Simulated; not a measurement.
# What other settings do to the phonons of Pt2SeS (built on the sites of a database entry of PtS), part 3 of 3

Which inputs matter for the phonons of Pt2SeS (built on the sites of a database entry of PtS), and which break the run?

DFT LDA, scalar-relativistic, plane waves, PAW.

So far, highest frequency on the path or at a solved wavevector (cm⁻¹): step 3 (response at finite wavevector) 444.

The structure was built from a prototype and need not be the compound's stable phase.

## (5) Test: coarser exchange-correlation grid

The change under test: coarser exchange-correlation grid. A coarse grid for exchange and correlation breaks translation symmetry slightly, which shows in the acoustic modes. Against the base run the input also has its own field response in place of the typed tensors.

input.yaml

```yaml
crystal:
  lattice:
    - [3.527125041, 0.0, 0.0]
    - [0.0, 3.527125041, 0.0]
    - [0.0, 0.0, 6.2144618652]
  atoms:
    - { symbol: Pt, position: [0.0, 0.5, 0.0109327239] }
    - { symbol: Pt, position: [0.5, 0.0, 0.4890672761] }
    - { symbol: S, position: [0.0, 0.0, 0.25] }
    - { symbol: Se, position: [0.0, 0.0, 0.75] }
kpoints:
  mp_grid: { grid: [8, 8, 6] }
hamiltonian:
  xc: lda
scf:
  occupations: { method: fixed }
output:
  eigenvalues: true
phonons:
  method: dfpt
  dielectric: true
  rigid_motions: translations
  qmesh: [2, 2, 2]
  temperatures: { t_max: 1000, t_step: 50 }
  qpath:
    path:
      - [[0.0, 0.0, 0.0], [0.0, 0.5, 0.0], [0.5, 0.5, 0.0], [0.0, 0.0, 0.0], [0.0, 0.0, 0.5], [0.0, 0.5, 0.5], [0.5, 0.5, 0.5], [0.0, 0.0, 0.5]]
      - [[0.0, 0.5, 0.0], [0.0, 0.5, 0.5]]
      - [[0.5, 0.5, 0.0], [0.5, 0.5, 0.5]]
    npoints: 10
basis:
  xc_grid: 1
```

On the command line:

```sh
dft run input.yaml --threads 8 --pin off --max-ram 14336MiB --backend cpu --events-out ev --progress --plain --runs-dir out
```

Numbers of over 12 decimals in the logs are rounded to 6 here.

The program printed:

```text
[...]
Warning: crystal.symmetry: narrowed to the stabiliser of the run's FFT grids — unitary ops 8 → 4. A phonons.method: dfpt run fills in the rows of the dynamical matrix that it does not solve by its symmetry operations, which is exact only for operations that map its FFT grids onto themselves: filled in by any other, the frequencies could depend on the order in which like atoms are typed, or, by more than the grids' own error, on where the crystal sits among the grids' points. Excluded: 4 operations. The run can therefore solve more perturbations, solve them on more k-points, or both, and cost more. [rest of the remark cut]
[...]
Crystal: 4 atoms, lattice volume = 77.312 Å³
Basis set: ecut = 420 eV, 1513 PW (Γ)
Bands: 35, of which v1, the nominal top of the filled ones, is band 29 counted from 1 (28 counted from 0)
Symmetry: 8 space group operations
k-points: 196 of 384 (irreducible under 1 space group operation, time reversal used)
[...]
SCF iter   1: F=—  HF=-30744.150957 eV  |F-HF|=—  |Δ(HF+E_count)|=         —  Δρ=7.42e-3  dr2=4.71e-2  ethr=1.77e-3  ⟨swp⟩=5.0  Hψ=23783  notcnv=0  defer=762
[...]
SCF iter  10: F=-30744.140583 eV  HF=-30744.140583 eV  |F-HF|=3.64e-12  |Δ(HF+E_count)|=  1.82e-11  Δρ=1.59e-7  dr2=2.77e-11  ethr=1.00e-12  ⟨swp⟩=11.2  Hψ=38038  notcnv=0
SCF 1 converged in 10 iterations: F = -30744.140583 eV  dr2 = 2.77e-11
[...]
Bands: 30, of which v1, the nominal top of the filled ones, is band 29 counted from 1 (28 counted from 0)
k-points: 320 of 2560 (irreducible under 4 space group operations, time reversal used)
[...]
Eigensolver: Dense (320 Hₖ)
SCF iter   1: F=—  HF=-30744.116047 eV  |F-HF|=—  |Δ(HF+E_count)|=         —  Δρ=2.63e-4  dr2=1.36e-5  ethr=1.00e-1
[...]
SCF iter   4: F=-30744.116046 eV  HF=-30744.116046 eV  |F-HF|=2.03e-8  |Δ(HF+E_count)|=   1.71e-8  Δρ=6.79e-6  dr2=4.82e-8  ethr=5.78e-10
SCF 1 converged in 4 iterations: F = -30744.116046 eV  dr2 = 4.82e-8
[...]
SCF converged after 10 iterations
Free energy (F): -30744.140583 eV
[...]
Internal energy: -30744.140583 eV  (E = F + TS)
E sigma→0 (E₀):  -30744.140583 eV
Fermi energy:    12.556466 eV
[...]
--- Band table (eV; the first three rows and the last of 196) ---
  k-point 0: bands = [... 25 lower, 10.5099, 10.5166, 10.7778, 11.6238, 16.0258, 16.2791, 16.2791, 17.7187, ... 2 higher]
  k-point 1: bands = [... 25 lower, 10.7620, 11.1259, 11.1259, 11.3381, 15.7924, 15.7924, 16.4893, 17.8699, ... 2 higher]
  k-point 2: bands = [... 25 lower, 10.7225, 10.8819, 11.9566, 11.9566, 14.8544, 14.8544, 17.4262, 18.2024, ... 2 higher]
  k-point 195: bands = [... 25 lower, 11.6100, 11.6100, 12.3648, 12.3648, 13.7912, 14.7959, 15.6165, 15.9005, ... 2 higher]
[...]
ASR residual: 2.739e-4 → 0.000e0 eV/Å²; symmetrization residual: 3.872e-6 eV/Å²
  The last average, over the group as it would stand without the narrowing to the FFT grids, took up to 3.462e-6 eV/Å² of the zone centre's force constants
  ASR residual per site (eV/Å²): 5.67e-5 1.77e-4 2.74e-4 9.12e-5
[...]
ε∞ (high-frequency dielectric tensor):
       13.781335     0.000000    -0.000000
        0.000000    13.781335     0.000000
       -0.000000     0.000000    21.671753
  ε⁰ (static dielectric tensor: ions relaxed, cell fixed):
       15.994046    -0.000000    -0.000000
       -0.000000    15.994046    -0.000000
       -0.000000    -0.000000    21.984115
  ε⁰ − ε∞ (ionic part):
        2.212711    -0.000000    -0.000000
       -0.000000     2.212711    -0.000000
       -0.000000    -0.000000     0.312362
[...]
Born effective charges Z* (e; rows j = field, columns β = displacement):
    site 0:
        -2.28331    0.00000    0.00000
         0.00000    0.35447    0.00000
        -0.00000    0.00000   -1.04787
    site 1:
         0.35447    0.00000   -0.00000
         0.00000   -2.28331    0.00000
        -0.00000    0.00000   -1.04787
    site 2:
         0.77238    0.00000    0.00000
         0.00000    0.77238    0.00000
         0.00000    0.00000    1.25438
    site 3:
         1.15646    0.00000    0.00000
         0.00000    1.15646    0.00000
         0.00000    0.00000    0.84137
  Z* charge neutrality: 3.716e-3 e pre-enforcement
[...]
optical modes at Γ without the LO–TO term, one row a degenerate level:
      ω (cm⁻¹)  modes    IR ((D/Å)²/amu)
         99.72      2             1.4710
        166.64      1             0.0000
        233.47      2             0.1841
        292.33      1             0.4795
        370.45      2             1.2477
        442.69      1             1.1193
  optical modes at Γ + LO–TO along q̂ = [1.0000, 0.0000, 0.0000]:
      ω (cm⁻¹)  modes    IR ((D/Å)²/amu)
         99.72      1             0.7355
        106.75      1             0.7149
        166.64      1             0.0000
        233.47      1             0.0921
        233.87      1             0.0954
        292.33      1             0.4795
        370.45      1             0.6239
        372.16      1             0.6411
        442.69      1             1.1193
  optical modes at Γ + LO–TO along q̂ = [0.0000, 1.0000, 0.0000]:
      ω (cm⁻¹)  modes    IR ((D/Å)²/amu)
         99.72      1             0.7355
        106.75      1             0.7149
        166.64      1             0.0000
        233.47      1             0.0921
        233.87      1             0.0954
        292.33      1             0.4795
        370.45      1             0.6239
        372.16      1             0.6411
        442.69      1             1.1193
  optical modes at Γ + LO–TO along q̂ = [0.0000, 0.0000, 1.0000]:
      ω (cm⁻¹)  modes    IR ((D/Å)²/amu)
         99.72      2             1.4710
        166.64      1             0.0000
        233.47      2             0.1841
        293.36      1             0.4672
        370.45      2             1.2477
        444.30      1             1.1316
--- Phonons (arbitrary-q DFPT): 8 irreducible q on the 2×2×2 mesh ---
[...]
interpolated dispersion: 94 rows × 12 modes
[...]
```

Run time: 4.5 min. Hardware: 8 threads of Intel Xeon Platinum 8488C (Sapphire Rapids), shared host; peak memory 2.8 GiB.

Numbers from this step:

```yaml
gap_on_the_k_mesh: 0.2723 eV
sum_rule_residual_before_enforcement: 2.74e-4 eV/Å²
miss_of_the_charge_sum_rule: 0.003716 e
estimated_error_of_the_dielectric_tensor: 0.3106
estimated_error_of_the_born_charges: 0.03645 e
lowest_frequency_on_the_path: -25.43 cm⁻¹
lowest_mode_on_the_q_mesh_acoustic_modes_at_gamma_apart: -25.43 cm⁻¹
```

Frequencies (cm⁻¹) solved at each irreducible wavevector; negative means imaginary. Frequencies by wavevector, by row:

| q in reciprocal lattice units | star | mode 1 | mode 2 | mode 3 | mode 4 | mode 10 | mode 11 | mode 12 |
| --- | --- | --- | --- | --- | --- | --- | --- | --- |
| 0 0 0 | 1 | 0 | 0 | 0 | 99.7 | 370.4 | 370.4 | 442.7 |
| 0 0 -0.5 | 1 | 27.2 | 27.2 | 87.7 | 87.7 | 350.9 | 350.9 | 441.9 |
| 0 -0.5 0 | 1 | 31.6 | 72.2 | 89.5 | 109.9 | 353.5 | 376.6 | 418.6 |
| 0 -0.5 -0.5 | 1 | 24.5 | 64.2 | 100.1 | 108.3 | 367.4 | 375.1 | 423.3 |
| -0.5 0 0 | 1 | 31.6 | 72.2 | 89.5 | 109.9 | 353.5 | 376.6 | 418.6 |
| -0.5 0 -0.5 | 1 | 24.5 | 64.2 | 100.1 | 108.3 | 367.4 | 375.1 | 423.3 |
| -0.5 -0.5 0 | 1 | -25.4 | 108 | 131.6 | 131.6 | 375.5 | 375.5 | 400.7 |
| -0.5 -0.5 -0.5 | 1 | 61 | 68 | 118.3 | 118.3 | 375 | 375 | 391.3 |

Without the LO-TO term. Patterns of degenerate modes are one choice out of their space. Modes at Γ, with each element's share of the kinetic energy:

| mode | frequency (cm⁻¹) | symmetry | Pt % | S % | Se % |
| --- | --- | --- | --- | --- | --- |
| 1 | 0.0 | acoustic | 78 | 6 | 16 |
| 2 | 0.0 | acoustic | 78 | 6 | 16 |
| 3 | 0.0 | acoustic | 78 | 6 | 16 |
| 4 | 99.7 | E | 95 | 1 | 4 |
| 5 | 99.7 | E | 95 | 1 | 4 |
| 6 | 166.6 | A1 | 100 | 0 | 0 |
| 7 | 233.5 | E | 11 | 14 | 74 |
| 8 | 233.5 | E | 11 | 14 | 74 |
| 9 | 292.3 | B2 | 18 | 0 | 82 |
| 10 | 370.4 | E | 16 | 79 | 5 |
| 11 | 370.4 | E | 16 | 79 | 5 |
| 12 | 442.7 | B2 | 4 | 93 | 3 |

With coarser exchange-correlation grid the modes at Γ move by less than 0.1 cm⁻¹.

The log warns of the k mesh: “the force constants stand on the 8×8×6 k-mesh, whose period is 9.38 times the interband length at k = (-0.5000, -0.5000, 0.0000), direct gap 0.272 eV, under 14: take them and everything formed from them as unconverged”.

## (6) What came out

```
highest optical mode at the zone centre (no LO-TO term), base                              : 443 cm⁻¹
lowest optical zone-centre mode, base                                                      : 99.7 cm⁻¹
highest optical mode at the zone centre (no LO-TO term), SCF threshold 1e-05 eV            : 443 cm⁻¹
lowest optical zone-centre mode, SCF threshold 1e-05 eV                                    : 99.7 cm⁻¹
highest optical mode at the zone centre (no LO-TO term), coarser exchange-correlation grid : 443 cm⁻¹
lowest optical zone-centre mode, coarser exchange-correlation grid                         : 99.7 cm⁻¹
```

In words: With SCF threshold 1e-05 eV the modes on the same q mesh, paired by rank, move by less than 0.1 cm⁻¹. With coarser exchange-correlation grid the modes at Γ move by less than 0.1 cm⁻¹. The base run itself has imaginary modes: it ran to its end, but the structure is not a minimum. With the field response the log warns that the k mesh is coarse for the force constants too, so the frequencies may not be converged. The q mesh stands for a supercell only 7.1 Å across, so branches between the solved wavevectors are rough. The program warns that the interpolation holds no quadrupole term, so branches close to Γ can be off in this crystal. In at least one run the field response is not settled by the k meshes in reach, so its dielectric tensor, Born charges and longitudinal modes are rough. Spin-orbit coupling is left out, which can matter for the heavy elements here. The starting cell was built on a prototype and not taken from a measurement, so the phase need not exist. These are harmonic frequencies at zero temperature: anharmonic shifts, linewidths and thermal expansion are left out.

[Logs are printed without paths, hosts, clocks, repeated set-up lines and the standing remarks that a program may print on its own settings, such as how far it seeks lower states.]

[Hosts, paths, dates, database ids (printed as entryN), source tags and the programs' standing remarks are cut or masked in the printed files.]
